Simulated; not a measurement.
# InTe monolayer: modes against uniaxial strain along the armchair direction, normal to a, with the width clamped, part 2 of 3

Wanted: the shifts of the zone-centre modes of InTe monolayer with strain.

DFT PBE, scalar-relativistic, plane waves, PAW; PAW set soft_1.

So far: The structure; Relaxation.

**3. Tight relaxation**

Phonons need small forces and stress, so the relaxation is finished with tight tolerances on 9×9×1 k points.

Contents of input.yaml:

```yaml
crystal:
  lattice:
    - [4.383239342, 0.0, 0.0]
    - [-2.191619671, 3.7959966211, 0.0]
    - [0.0, 0.0, 34.500008]
  atoms:
    - { symbol: In, position: [0.3333333333, 0.6666666667, 0.3597463022] }
    - { symbol: In, position: [0.3333333333, 0.6666666667, 0.2779347093] }
    - { symbol: Te, position: [0.6666666667, 0.3333333333, 0.3998381146] }
    - { symbol: Te, position: [0.6666666667, 0.3333333333, 0.2378428969] }
  periodic: [true, true, false]
kpoints:
  mp_grid: { grid: [9, 9, 1] }
hamiltonian:
  xc: pbe
  pseudopotentials: { kind: paw, paw: { folder: soft_1 } }
scf:
  occupations: { method: fixed }
output:
  forces: true
  stress: true
  eigenvalues: true
  write_density: true
  write_potential: true
  elf: true
  volumetric_format: npy
relax:
  adjacent_minimum: "off"
  f_tol: 0.001
  max_steps: 60
  cell: { stress_2d_tol: 0.002 }
```

Launch:

```
> dft run input.yaml --threads 4 --pin off --max-ram 16384MiB --backend cpu --events-out ev --progress --plain --runs-dir out
```

Numbers of over 12 decimals in the logs are rounded to 6 here.

Log:

```text
[...]
Crystal: 4 atoms, lattice volume = 574.037 Å³
Basis set: ecut = 420 eV, 11293 PW (Γ), exchange–correlation on 60×60×480 points (8 copies of the dense FFT grid, shifted against one another)
Bands: 35, of which v1, the nominal top of the filled ones, is band 29 counted from 1 (28 counted from 0)
Symmetry: 12 space group operations
[...]
--- Relaxed structure (1 steps of the walk, 1 accepted, 1 SCFs on fresh bases) ---
[...]
cell:  # Å, volume = 574.0374 Å³
    - [4.383239, 0.0, 0.0]
    - [-2.191620, 3.795997, 0.0]
    - [0.0, 0.0, 34.500008]
  atoms:
    - { symbol: In, position: [0.333333, 0.666667, 0.3597463022] }
    - { symbol: In, position: [0.333333, 0.666667, 0.277935] }
    - { symbol: Te, position: [0.666667, 0.333333, 0.3998381146] }
    - { symbol: Te, position: [0.666667, 0.333333, 0.2378428969] }
[key lines of the parts left out:]
SCF converged after 8 iterations
Free energy (F): -25157.298708 eV
Fermi energy:    -5.411886 eV
P = ½ c Tr σ = -0.0003 N/m
```

It took 13 s on 4 threads of Intel Xeon Platinum 8488C (Sapphire Rapids), shared host; peak memory 1.1 GiB.

Little changed from the start: no atom moved by 0.005 Å and no cell edge by 0.1 %.

Valence density in the ac plane at fractional y = 0.333, with atoms of Te within 0.2 Å of it. It is the smooth field of the valence electrons, not physical close to the nuclei.

Ten steps, logarithmic in the rise over the least value, from '0' (0.00 × 1e0 e/Å³) to '9' (9.45 × 1e0 e/Å³), each cell a mean:
```
00000000000000
00000000000000
00000000000000
00000000000000
00000000000000
00000000000000
00000000000000
00000000000000
00000000000000
00000000000000
00000000000000
00000000000000
00000000000000
00000123454321
21111236899743
11111111222111
11111000000000
21112224566432
11001236899742
00000001111100
00000000000000
00000000000000
00000000000000
00000000000000
```
Columns run along a (4.4 Å), rows up along c (34.5 Å). Atoms in or near the plane, at fractional coordinates: Te at (0.67, 0.40), Te at (0.67, 0.24).

ELF in the ac plane at fractional y = 0.333, with atoms of Te within 0.2 Å of it. It is the smooth field of the valence electrons, not physical close to the nuclei.

Values, 24 rows by 14 columns, each cell a mean:
```
0.00 0.00 0.00 0.00 0.00 0.00 0.00 0.00 0.00 0.00 0.00 0.00 0.00 0.00
0.00 0.00 0.00 0.00 0.00 0.00 0.00 0.00 0.00 0.00 0.00 0.00 0.00 0.00
0.00 0.00 0.00 0.00 0.00 0.00 0.00 0.00 0.00 0.00 0.00 0.00 0.00 0.00
0.00 0.00 0.00 0.00 0.00 0.00 0.00 0.00 0.00 0.00 0.00 0.00 0.00 0.00
0.00 0.00 0.00 0.00 0.00 0.00 0.00 0.00 0.00 0.00 0.00 0.00 0.00 0.00
0.00 0.00 0.00 0.00 0.00 0.00 0.00 0.00 0.00 0.00 0.00 0.00 0.00 0.00
0.00 0.00 0.00 0.00 0.00 0.00 0.00 0.00 0.00 0.00 0.00 0.00 0.00 0.00
0.00 0.00 0.00 0.00 0.00 0.00 0.00 0.00 0.00 0.00 0.00 0.00 0.00 0.00
0.00 0.00 0.00 0.00 0.00 0.00 0.00 0.00 0.00 0.00 0.00 0.00 0.00 0.00
0.00 0.00 0.00 0.00 0.00 0.00 0.00 0.00 0.00 0.00 0.00 0.00 0.00 0.00
0.00 0.00 0.00 0.00 0.00 0.00 0.00 0.00 0.00 0.00 0.00 0.00 0.00 0.00
0.00 0.00 0.00 0.00 0.00 0.00 0.00 0.01 0.01 0.01 0.01 0.01 0.00 0.00
0.03 0.01 0.00 0.00 0.02 0.09 0.18 0.27 0.32 0.35 0.33 0.29 0.21 0.12
0.34 0.10 0.02 0.06 0.26 0.55 0.68 0.71 0.68 0.65 0.67 0.70 0.70 0.62
0.50 0.26 0.15 0.21 0.43 0.62 0.58 0.38 0.20 0.13 0.16 0.32 0.53 0.63
0.26 0.25 0.26 0.26 0.25 0.28 0.33 0.37 0.37 0.37 0.37 0.37 0.35 0.30
0.25 0.32 0.36 0.34 0.27 0.18 0.11 0.09 0.09 0.09 0.09 0.08 0.10 0.15
0.35 0.25 0.21 0.23 0.32 0.47 0.53 0.50 0.43 0.39 0.41 0.48 0.53 0.51
0.50 0.21 0.08 0.15 0.41 0.64 0.62 0.45 0.29 0.23 0.26 0.40 0.58 0.66
0.17 0.04 0.01 0.02 0.12 0.34 0.51 0.63 0.68 0.70 0.69 0.65 0.56 0.41
0.01 0.00 0.00 0.00 0.00 0.02 0.04 0.07 0.10 0.11 0.10 0.08 0.05 0.02
0.00 0.00 0.00 0.00 0.00 0.00 0.00 0.00 0.00 0.00 0.00 0.00 0.00 0.00
0.00 0.00 0.00 0.00 0.00 0.00 0.00 0.00 0.00 0.00 0.00 0.00 0.00 0.00
0.00 0.00 0.00 0.00 0.00 0.00 0.00 0.00 0.00 0.00 0.00 0.00 0.00 0.00
```
Columns run along a (4.4 Å), rows up along c (34.5 Å). Atoms in or near the plane, at fractional coordinates: Te at (0.67, 0.40), Te at (0.67, 0.24).

Electrostatic potential energy in the ac plane at fractional y = 0.333, with atoms of Te within 0.2 Å of it. With pseudopotentials it is smooth inside the atoms' cores, unlike the true potential.

Ten even steps from '_' (-21 eV) to '@' (0 eV), each cell a mean:
```
@@@@@@@@@@@@@@@@@@@@@@@@@@@@
@@@@@@@@@@@@@@@@@@@@@@@@@@@@
@@@@@@@@@@@@@@@@@@@@@@@@@@@@
@@@@@@@@@@@@@@@@@@@@@@@@@@@@
@@@@@@@@@@@@@@@@@@@@@@@@@@@@
@@@@@@@@@@@@@@@@@@@@@@@@@@@@
@@@@@@@@@@@@@@@@@@@@@@@@@@@@
@@@@@@@@@@@@@@@@@@@@@@@@@@@@
@@@@@@@@@@@@@@@@@@@@@@@@@@@@
@@@@@@@@@@@@@@@@@@@@@@@@@@@@
@@@@@@@@@@@@@@@@@@@@@@@@@@@@
@@@@@@@@@@@@@@@@@@@@@@@@@@@@
@@@@@@@@@@@@@@@@@@@@@@@@@@@@
@@@@@@@@@@@@%%**++====++##%%
%%%%%%%%%%**::__::++--__..++
%%########%%%%%%%%####%%%%%%
%%%%%%%%%%%%@@@@@@@@@@@@@@@@
############**==--==--==**##
%%@@@@@@%%##--__--++--__::**
@@@@@@@@@@@@@@@@@@@@@@@@@@@@
@@@@@@@@@@@@@@@@@@@@@@@@@@@@
@@@@@@@@@@@@@@@@@@@@@@@@@@@@
@@@@@@@@@@@@@@@@@@@@@@@@@@@@
@@@@@@@@@@@@@@@@@@@@@@@@@@@@
```
Columns run along a (4.4 Å; values clipped at the 3rd and 97th percentile), rows up along c (34.5 Å). Atoms in or near the plane, at fractional coordinates: Te at (0.67, 0.40), Te at (0.67, 0.24).

The largest force component left is 0.42 meV/Å, within the tolerances set.

**4. Zone-centre response at rest**

Phonons follow from the second derivative of the energy, found here by linear response.

The modes at rest are the reference of the series.

input.yaml, as its differences from that of step 3:

```diff
@@ -19,13 +19,4 @@
 output:
-  forces: true
-  stress: true
   eigenvalues: true
-  write_density: true
-  write_potential: true
-  elf: true
-  volumetric_format: npy
-relax:
-  adjacent_minimum: "off"
-  f_tol: 0.001
-  max_steps: 60
-  cell: { stress_2d_tol: 0.002 }
+phonons:
+  method: dfpt
```

Log:

```text
Warning: crystal.symmetry: narrowed to the stabiliser of the run's FFT grids — unitary ops 12 → 6. A phonons.method: dfpt run fills in the rows of the dynamical matrix that it does not solve by its symmetry operations, which is exact only for operations that map its FFT grids onto themselves: filled in by any other, the frequencies could depend on the order in which like atoms are typed, or, by more than the grids' own error, on where the crystal sits among the grids' points. Excluded: 6 operations. The run can therefore solve more perturbations, solve them on more k-points, or both, and cost more. [rest of the remark cut]
[...]
Crystal: 4 atoms, lattice volume = 574.037 Å³
Basis set: ecut = 420 eV, 11293 PW (Γ), exchange–correlation on 60×60×480 points (8 copies of the dense FFT grid, shifted against one another)
Bands: 35, of which v1, the nominal top of the filled ones, is band 29 counted from 1 (28 counted from 0)
Symmetry: 12 space group operations
k-points: 25 of 81 (irreducible under 2 space group operations, time reversal used)
[...]
SCF iter  12: F=-25157.298708 eV  HF=-25157.298708 eV  |F-HF|=6.55e-11  |Δ(HF+E_count)|=  1.09e-11  Δρ=3.33e-8  dr2=1.16e-11  ethr=1.00e-12  ⟨swp⟩=27.7  Hψ=8769  notcnv=0
SCF 1 converged in 12 iterations: F = -25157.298708 eV  dr2 = 1.16e-11
[...]
DFPT response loops at Γ: preconditioner auto → none (the input reference at scf.mixing.eps_inf says where Resta's filter doesn't serve); β = 0.50; Broyden in place of MSR1
SCF converged after 12 iterations
Free energy (F): -25157.298708 eV
[...]
Internal energy: -25157.298708 eV  (E = F + TS)
E sigma→0 (E₀):  -25157.298708 eV
Fermi energy:    -5.411887 eV
[...]
--- Band table (eV; the first three rows and the last of 25) ---
  k-point 0: bands = [... 25 lower, -5.8386, -5.7302, -5.7302, -5.4638, -4.0668, -3.1874, -1.6593 (-1.6593°), -1.6593 (-1.6593°), ... 2 higher]
  k-point 1: bands = [... 25 lower, -6.3540, -5.9959, -5.8678, -5.4119, -3.5228, -2.6939, -1.9483, -1.4936 (-1.4936°), ... 2 higher]
  k-point 2: bands = [... 25 lower, -6.9514, -6.3379, -6.1738, -5.5271, -3.2270, -2.9915, -1.4131 (-1.4131°), -1.2177 (-1.2177°), ... 2 higher]
  k-point 24: bands = [... 25 lower, -7.5690, -7.2878, -6.7715, -6.0016, -3.0573, -2.6170, -1.8807, -0.8725, ... 2 higher]
  ° read free of the cell's end (the report's vacuum.weakly_bound_levels)
--- Phonons (Γ-DFPT): 8 representative perturbations + reference, on 25 of 81 k-points (Σ response iterations 32) ---
  ASR residual: 1.585e-5 → 0.000e0 eV/Å²; symmetrization residual: 4.916e-5 eV/Å²
  The last average, over the group as it would stand without the narrowing to the FFT grids, took up to 7.776e-6 eV/Å² of the zone centre's force constants
  ASR residual per site (eV/Å²): 4.77e-6 1.59e-5 5.60e-6 5.17e-6
  Γ frequencies (cm⁻¹): 0.00 0.00 0.00 31.24 31.24 79.46 130.47 130.47 134.89 134.89 152.68 194.03
  non-analytic LO–TO correction: not included (Born effective charges unavailable; polar crystals: no LO–TO splitting at Γ)
```

Elapsed: 94 s, on 4 threads; peak memory 2.3 GiB.

This step gave:

```
sum-rule residual before enforcement                    : 1.59e-5 eV/Å²
point group                                             : -6m2
highest optical mode at the zone centre (no LO-TO term) : 194.0 cm⁻¹
lowest optical zone-centre mode                         : 31.24 cm⁻¹
```

Without the LO-TO term. Patterns of degenerate modes are one choice out of their space. Modes at Γ, with each element's share of the kinetic energy:

```csv
mode,frequency (cm⁻¹),symmetry,In %,Te %
1,0.0,acoustic,47,53
2,0.0,acoustic,47,53
3,0.0,acoustic,47,53
4,31.2,E'',49,51
5,31.2,E'',49,51
6,79.5,A1',15,85
7,130.5,E'',51,49
8,130.5,E'',51,49
9,134.9,E',53,47
10,134.9,E',53,47
11,152.7,A2'',53,47
12,194.0,A1',85,15
```

Displacements in mode 5 (31.2 cm⁻¹), the largest set to 1:
```
In1  1.00  0.57  0.00
In2 -1.00 -0.57  0.00
Te3  0.97  0.55  0.00
Te4 -0.97 -0.55  0.00
```

Displacements in mode 7 (130.5 cm⁻¹), the largest set to 1:
```
In1  1.00 -0.11  0.00
In2 -1.00  0.11  0.00
Te3 -0.93  0.10  0.00
Te4  0.93 -0.10  0.00
```

Before it was imposed, the acoustic sum rule was missed by 1.6e-5 eV/Å². Small misses are needed for a sound result but don't prove that mesh and cutoff are converged. The lowest optical mode is real, 31.2 cm⁻¹.

**5. Relaxation of a member: uniaxial strain of +5 % along the armchair direction, normal to a, with the width clamped**

The cell takes a uniaxial strain of +5 % along the armchair direction, normal to a, with the width clamped. The cell is held, and the atoms relax in it.

Contents of input.yaml:

```yaml
crystal:
  lattice:
    - [4.383239342, 0.0, 0.0]
    - [-2.191619671, 3.9857964521, 0.0]
    - [0.0, 0.0, 34.500008]
  atoms:
    - { symbol: In, position: [0.3353586109, 0.6707172217, 0.3598442562] }
    - { symbol: In, position: [0.3353586109, 0.6707172217, 0.2778367553] }
    - { symbol: Te, position: [0.6646413891, 0.3292827783, 0.3985559758] }
    - { symbol: Te, position: [0.6646413891, 0.3292827783, 0.2391250357] }
  periodic: [true, true, false]
kpoints:
  mp_grid: { grid: [9, 9, 1] }
hamiltonian:
  xc: pbe
  pseudopotentials: { kind: paw, paw: { folder: soft_1 } }
scf:
  occupations: { method: gaussian, width: 0.02 }
output:
  forces: true
  stress: true
  eigenvalues: true
relax:
  adjacent_minimum: "off"
  f_tol: 0.001
  max_steps: 60
```

Log:

```text
[...]
F+E_penalty+E_count = -25157.24912386 eV   max|allowed force component| = 5.549e-5 eV/Å
  cell:  # Å, volume = 602.7393 Å³
    - [4.383239342, 0.0, 0.0]
    - [-2.191619671, 3.9857964521, 0.0]
    - [0.0, 0.0, 34.500008]
  atoms:
    - { symbol: In, position: [0.335772, 0.671543, 0.359871] }
    - { symbol: In, position: [0.335772, 0.671543, 0.277810] }
    - { symbol: Te, position: [0.664228, 0.328457, 0.398228] }
    - { symbol: Te, position: [0.664228, 0.328457, 0.239453] }
[key lines of the parts left out:]
SCF converged after 5 iterations
Free energy (F): -25157.249124 eV
Fermi energy:    -4.875518 eV
P = ½ c Tr σ = -1.1189 N/m
```

Run time: 39 s. Hardware: 4 threads; peak memory 1.1 GiB.

The steps of the relaxation:

```csv
step,energy less that of the first step (eV),largest force component (eV/Å)
1,0.0000,0.0595
2,-0.0001,0.0630
3,-0.0008,0.0051
4,-0.0008,0.0001
```

Forces are held to the 4 operations that the run works with; a distortion that breaks them can't arise in this run.

The atoms that moved most (Å):

```csv
atom,dx,dy,dz,length
Te4,0.000,-0.003,0.011,0.012
Te3,0.000,-0.003,-0.011,0.012
```

This step gave:

| Property | Result |
| --- | --- |
| gap on the k-mesh | 0.9144 eV |
| area per atom | 4.368 Å² |

The largest force component left is 0.055 meV/Å.

**6. Zone-centre modes of the member: uniaxial strain of +5 % along the armchair direction, normal to a, with the width clamped**

The zone-centre modes follow for uniaxial strain of +5 % along the armchair direction, normal to a, with the width clamped.

Contents of input.yaml:

```yaml
crystal:
  lattice:
    - [4.383239342, 0.0, 0.0]
    - [-2.191619671, 3.9857964521, 0.0]
    - [0.0, 0.0, 34.500008]
  atoms:
    - { symbol: In, position: [0.3357716067, 0.6715432134, 0.3598709507] }
    - { symbol: In, position: [0.3357716067, 0.6715432134, 0.2778100608] }
    - { symbol: Te, position: [0.6642283933, 0.3284567866, 0.39822847] }
    - { symbol: Te, position: [0.6642283933, 0.3284567866, 0.2394525415] }
  periodic: [true, true, false]
kpoints:
  mp_grid: { grid: [9, 9, 1] }
hamiltonian:
  xc: pbe
  pseudopotentials: { kind: paw, paw: { folder: soft_1 } }
scf:
  occupations: { method: fixed }
output:
  eigenvalues: true
phonons:
  method: dfpt
```

Log:

```text
[...]
Crystal: 4 atoms, lattice volume = 602.739 Å³
Basis set: ecut = 420 eV, 11845 PW (Γ), exchange–correlation on 64×64×480 points (8 copies of the dense FFT grid, shifted against one another)
Bands: 35, of which v1, the nominal top of the filled ones, is band 29 counted from 1 (28 counted from 0)
Symmetry: 4 space group operations
k-points: 25 of 81 (irreducible under 2 space group operations, time reversal used)
[...]
SCF iter  12: F=-25157.249124 eV  HF=-25157.249124 eV  |F-HF|=8.37e-11  |Δ(HF+E_count)|=  2.40e-10  Δρ=2.95e-8  dr2=7.42e-12  ethr=1.00e-12  ⟨swp⟩=27.0  Hψ=8410  notcnv=0
SCF 1 converged in 12 iterations: F = -25157.249124 eV  dr2 = 7.42e-12
[...]
SCF converged after 12 iterations
Free energy (F): -25157.249124 eV
[...]
Internal energy: -25157.249124 eV  (E = F + TS)
E sigma→0 (E₀):  -25157.249124 eV
Fermi energy:    -5.332986 eV
[...]
--- Band table (eV; the first three rows and the last of 25) ---
  k-point 0: bands = [... 25 lower, -6.0503, -5.9023, -5.7927, -5.4109, -4.4186, -3.4989, -1.9578 (-1.9578°), -1.7856 (-1.7856°), ... 2 higher]
  k-point 1: bands = [... 25 lower, -6.5544, -6.0312, -5.9036, -5.3467, -3.8465, -2.9461, -2.2515, -1.6211 (-1.6211°), ... 2 higher]
  k-point 2: bands = [... 25 lower, -6.9380, -6.3162, -6.1546, -5.5024, -3.3736, -2.9399, -1.7734, -1.3002 (-1.3002°), ... 2 higher]
  k-point 24: bands = [... 25 lower, -7.5346, -7.3514, -6.6686, -5.9621, -3.2922, -2.6525, -2.0267, -1.3471, ... 2 higher]
  ° read free of the cell's end (the report's vacuum.weakly_bound_levels)
[...]
ASR residual: 4.745e-5 → 0.000e0 eV/Å²; symmetrization residual: 5.458e-5 eV/Å²
[...]
ASR residual per site (eV/Å²): 3.82e-5 4.74e-5 3.88e-5 4.46e-5
[...]
```

It took 2.3 min on 4 threads; peak memory 2.3 GiB; 8.6 min of CPU time.

Numbers from this step:

| Item | Value |
| --- | --- |
| gap on the k-mesh | 0.9143 eV |
| sum-rule residual before enforcement | 4.74e-5 eV/Å² |
| point group | mm2 |
| highest optical mode at the zone centre (no LO-TO term) | 186.7 cm⁻¹ |
| lowest optical zone-centre mode | 30.41 cm⁻¹ |

Without the LO-TO term. Patterns of degenerate modes are one choice out of their space. Modes at Γ, with each element's share of the kinetic energy:

```csv
mode,frequency (cm⁻¹),symmetry,In %,Te %
1,0.0,acoustic,47,53
2,0.0,acoustic,47,53
3,0.0,acoustic,47,53
4,30.4,A2,49,51
5,31.5,B1,50,50
6,76.5,A1,13,87
7,122.5,B1,50,50
8,127.3,A2,51,49
9,128.1,A1,53,47
10,131.4,B2,53,47
11,144.1,B1,53,47
12,186.7,A1,87,13
```

The lowest optical mode is real, 30.4 cm⁻¹, and the highest lies at 186.7 cm⁻¹.

For the highest optical mode at the zone centre (no LO-TO term), step 4 gave 194 cm⁻¹; this run, with strain 5 %, gives 187 cm⁻¹ (-4 %).

**7. A member of the series: uniaxial strain of -3 % along the armchair direction, normal to a, with the width clamped**

The cell takes a uniaxial strain of -3 % along the armchair direction, normal to a, with the width clamped. The cell is held, and the atoms relax in it.

Contents of input.yaml:

```yaml
crystal:
  lattice:
    - [4.383239342, 0.0, 0.0]
    - [-2.191619671, 3.6821167225, 0.0]
    - [0.0, 0.0, 34.500008]
  atoms:
    - { symbol: In, position: [0.3320928676, 0.6641857352, 0.3597001426] }
    - { symbol: In, position: [0.3320928676, 0.6641857352, 0.2779808689] }
    - { symbol: Te, position: [0.6679071324, 0.3358142648, 0.4004660873] }
    - { symbol: Te, position: [0.6679071324, 0.3358142648, 0.2372149242] }
  periodic: [true, true, false]
kpoints:
  mp_grid: { grid: [9, 9, 1] }
hamiltonian:
  xc: pbe
  pseudopotentials: { kind: paw, paw: { folder: soft_1 } }
scf:
  occupations: { method: gaussian, width: 0.02 }
output:
  forces: true
  stress: true
  eigenvalues: true
relax:
  adjacent_minimum: "off"
  f_tol: 0.001
  max_steps: 60
```

Log:

```text
[...]
Crystal: 4 atoms, lattice volume = 556.816 Å³
Basis set: ecut = 420 eV, 10881 PW (Γ), exchange–correlation on 60×60×480 points (8 copies of the dense FFT grid, shifted against one another)
Bands: 35, of which v1, the nominal top of the filled ones, is band 29 counted from 1 (28 counted from 0)
Symmetry: 4 space group operations
[...]
F+E_penalty+E_count = -25157.27857792 eV   max|allowed force component| = 2.200e-5 eV/Å
  cell:  # Å, volume = 556.8163 Å³
    - [4.383239342, 0.0, 0.0]
    - [-2.191619671, 3.6821167225, 0.0]
    - [0.0, 0.0, 34.500008]
  atoms:
    - { symbol: In, position: [0.331410, 0.662821, 0.359677] }
    - { symbol: In, position: [0.331410, 0.662821, 0.278004] }
    - { symbol: Te, position: [0.668590, 0.337179, 0.400775] }
    - { symbol: Te, position: [0.668590, 0.337179, 0.236906] }
[key lines of the parts left out:]
SCF converged after 4 iterations
Free energy (F): -25157.278578 eV
Fermi energy:    -4.685088 eV
P = ½ c Tr σ = 0.8392 N/m
```

The job ended after 41 s (4 threads; peak memory 1.1 GiB).

[end of part 2 of 3]

[Logs are printed without paths, hosts, clocks, repeated set-up lines and the standing remarks that a program may print on its own settings, such as how far it seeks lower states.]

[Hosts, paths, dates, database ids (printed as entryN), source tags and the programs' standing remarks are cut or masked in the printed files.]
